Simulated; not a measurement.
# Linear and quadratic Stark shift of the band gap in a hypothetical 1T-MgBrI monolayer

A 1T-MgBrI monolayer would have a magnesium plane between a bromine plane and an iodine plane. Its two faces differ, so a field along the normal can widen or narrow the gap according to its direction. Anyone considering such a layer under a gate would ask how strongly the gap responds, and whether gaps computed at weak fields foretell the gap at a stronger one. Here four fields up to 0.20 V/Å are fitted, and the gap at 0.35 V/Å is withheld as a test. The compound is hypothetical; its cell was built on a known structure type and relaxed.

| quantity | symbol | value | unit | origin |
| --- | --- | --- | --- | --- |
| gap without field | $E_0$ | 3.5671 | eV | computed [1] |
| withheld field, as in the vacuum outside | $F^*$ | 0.35 | V/Å | setting of the series |
| distance between the outermost atomic planes | $t$ | 3.188 | Å | computed [1] |

[1] Computed: unnamed code, plane-wave DFT, PBE-D3(BJ), built-in PAW.

## A student's solution, containing one mistake

The gap should follow $E_g=E_0+aF+bF^2$. I divide each shift by its field, $Y=(E_g-E_0)/F$, and fit a straight line.

Fitted rows; u = F less its mean, w = Y less its mean; the sums of the last two columns are S_xx and S_xy (computed: unnamed code, plane-wave DFT, PBE-D3(BJ), built-in PAW):

| E_g (eV) | F (V/Å) | Y (e Å) | u | w | u² | u·w |
| --- | --- | --- | --- | --- | --- | --- |
| 3.4676 | −0.20 | 0.497 | −0.200 | 0.0435 | 0.04000 | −0.008700 |
| 3.5195 | −0.10 | 0.476 | −0.100 | 0.0225 | 0.01000 | −0.002250 |
| 3.6104 | 0.10 | 0.433 | 0.100 | −0.0205 | 0.01000 | −0.002050 |
| 3.6486 | 0.20 | 0.408 | 0.200 | −0.0455 | 0.04000 | −0.009100 |
| sum | 0.00 | 1.814 |  |  | 0.10000 | −0.022100 |
| mean | 0.000 | 0.4535 |  |  |  |  |

The slope is $b=-0.022100/0.10000=-0.221$ e Å²/V. The fields average to zero, so the intercept is the mean of $Y$, $a=0.4535$ e Å. For a gate engineer I convert this to meV per V/nm:

$$
\frac{dE_g}{dF}=0.4535\times10\times10^{3}\approx4540\ \text{meV per V/nm}.
$$

The gap is therefore extremely sensitive to a gate.

## Tutor's comments: the size of one volt per nanometre

The fit is sound, but the conversion is upside down. A nanometre is ten ångströms, so 1 V/nm is 0.1 V/Å, and the factor must be 0.1:

$$
\left.\frac{dE_g}{dF}\right|_{0}=0.4535\times0.1\times10^{3}=45.4\ \text{meV per V/nm}.
$$

The student's own table gives the warning. Its strongest fields are 2 V/nm, and the larger of the two shifts there is $3.5671-3.4676\approx0.10$ eV. Half that field cannot move the gap by more than 4 eV. The rows at ±1 V/nm show shifts of 43.3 and 47.6 meV, on either side of the corrected value.

## How the field reaches the band edges

An electron in a field $F$ along $z$ gains the potential energy $eFz$. The layer's charge responds and adds an induced potential, so that an edge state $n$ feels

$$
\delta V=eFz+\delta V_{\rm ind}.
$$

The atoms are held at their zero-field places, so only the electrons screen. To first order each edge moves by the expectation value of $\delta V$. With $z_c$ and $z_v$ the centres of the conduction and valence edge states, the gap moves by

$$
aF=\frac{eF(z_c-z_v)}{\varepsilon_{\rm eff}},
$$

where $\varepsilon_{\rm eff}$ gathers the screening into one number. An inversion centre, or a mirror plane parallel to the layer, would make this term vanish.

To second order the field mixes each edge with other states of the same in-plane wave vector:

$$
\delta E_n^{(2)}=\sum_{m\neq n}\frac{|\langle m|\delta V|n\rangle|^2}{E_n-E_m}+\langle n|\delta V_{\rm ind}^{(2)}|n\rangle .
$$

The last term is the second-order part of the induced potential. The difference between the two edges is $bF^2$. Cutting the series here, and assuming that the same two states remain the edges, gives

$$
E_g=E_0+aF+bF^2,\qquad Y=\frac{E_g-E_0}{F}=a+bF .
$$

## The coefficients and the edge states

The least-squares line gives

$$
b=\frac{S_{xy}}{S_{xx}}=\frac{-0.022100}{0.10000}=-0.221\ \text{e Å}^2/\text{V},
$$

$$
a=\bar Y-b\bar X=0.4535-(-0.221)\times0=0.4535\ \text{e Å}.
$$

The positive $a$ places the conduction edge state at larger $z$ than the valence edge state, with an effective separation of 0.4535 Å. As a share of the distance between the outer atomic planes this is

$$
\frac{|a|}{t}=\frac{0.4535}{3.188}=0.14 .
$$

This shows displaced centres, but not states on opposite faces: a separation equal to the full thickness would need $\varepsilon_{\rm eff}$ of about 7. A valence edge mainly on iodine and a conduction edge spread over the layer would need only about half that screening. The full calculations favour this picture: counted from the mean potential of the cell, which has the layer at its middle, the valence edge carries about four fifths of the linear shift and the conduction edge only the rest.

The negative $b$ means that the pushes narrowing the gap prevail. In the full calculations nearly all of this curvature lies in the conduction edge, as when higher states press it down, while the valence edge hardly bends. Mixing of the two edges with each other would widen the gap. The slope $a+2bF$ tells the same story, since a positive field draws the two centres together.

## The gap at the withheld field

Residuals of the line, Y less (intercept + slope × F) (arithmetic):

| F | Y | line | residual |
| --- | --- | --- | --- |
| −0.20 | 0.497 | 0.4977 | −0.0007 |
| −0.10 | 0.476 | 0.4756 | 0.0004 |
| 0.10 | 0.433 | 0.4314 | 0.0016 |
| 0.20 | 0.408 | 0.4093 | −0.0013 |

The scatter $s$ is the root of the sum of squared residuals divided by $n-2=2$, which gives 0.0016 e Å. At $F^*=0.35$ V/Å the standard error of $Y$ is

$$
\sigma_{\rm pred}=0.0016\sqrt{1+\frac14+\frac{0.35^2}{0.10000}}=0.0025\ \text{e Å},
$$

or about 1 meV in the gap. The linear term alone predicts

$$
E^*_{\rm lin}=3.5671+0.4535\times0.35=3.726\ \text{eV},
$$

and both terms together predict

$$
E^*=3.5671+0.35\,(0.4535-0.221\times0.35)=3.699\ \text{eV}.
$$

| quantity | model | reference value | unit | model less reference |
| --- | --- | --- | --- | --- |
| gap at 0.35 V/Å, two terms | 3.699 | 3.692 (a) | eV | +0.0070 |
| the same, linear term alone | 3.726 | 3.692 (a) | eV | +0.034 |

(a) Full calculation of the withheld field, by the program, plane-wave DFT, PBE-D3(BJ), built-in PAW.

## What the miss reveals

The reference is a computed gap at the same PBE-D3(BJ) level as the fitted rows. It tests the two-term law, not the size of the gap, which this kind of functional makes too small. The quadratic term cuts the overestimate from 0.034 to 0.0070 eV. What remains is about eight times the standard error, but the scatter of computed rows is misfit and rounding, so that ratio carries no confidence level.

The residuals point to part of the cause. They average $+0.0010$ e Å at ±0.10 V/Å and $-0.0010$ e Å at ±0.20 V/Å, as a cubic term in the gap with a coefficient near $-0.07$ e Å³/V² would produce. Continued to 0.35 V/Å, it lowers the prediction by roughly 2 meV, about a third of the miss.

A negative fourth-order term could supply the rest. It would leave residuals of only about 0.001 e Å in the fitted rows, which is no more than the rounding of the gaps can cause at ±0.10 V/Å. In the full calculation the same two states remain the edges at 0.35 V/Å, but the next level at their wave vector then lies only about 1.0 eV above the conduction edge. It falls faster with the field than a state held between the outer planes could, so it lies largely in the vacuum beside the layer, and its energy depends on the width of vacuum in the cell. Any mixing with it would press the conduction edge down, but how much of the miss this causes is not separated here. The two-term law is thus good to about 7 meV at this field, and nothing in the fit secures it further out.

For a gate, $F$ is the field in vacuum. The field inside a gate dielectric must be multiplied by the dielectric's relative permittivity before these coefficients are used.

## The next calculation

The next step is to relax the atoms at each field. Under a steady gate voltage the ions shift and add to the screening, which should lower $a$ and weaken the tuning. The accompanying change of bond lengths also acts on the gap and could offset part of that reduction.

Wall times in the study that this comes from, which may hold more runs than are used here (PBE-D3(BJ), MgIBr, 3 atoms, k-mesh 12×12×1, cutoff 420 eV), all on 2 threads of Arm Neoverse N1, shared host:

| run | runs | wall time |
| --- | --- | --- |
| SCF, bands and DOS | 2 | 35 s each |
| SCF and bands | 4 | 21 to 22 s each |
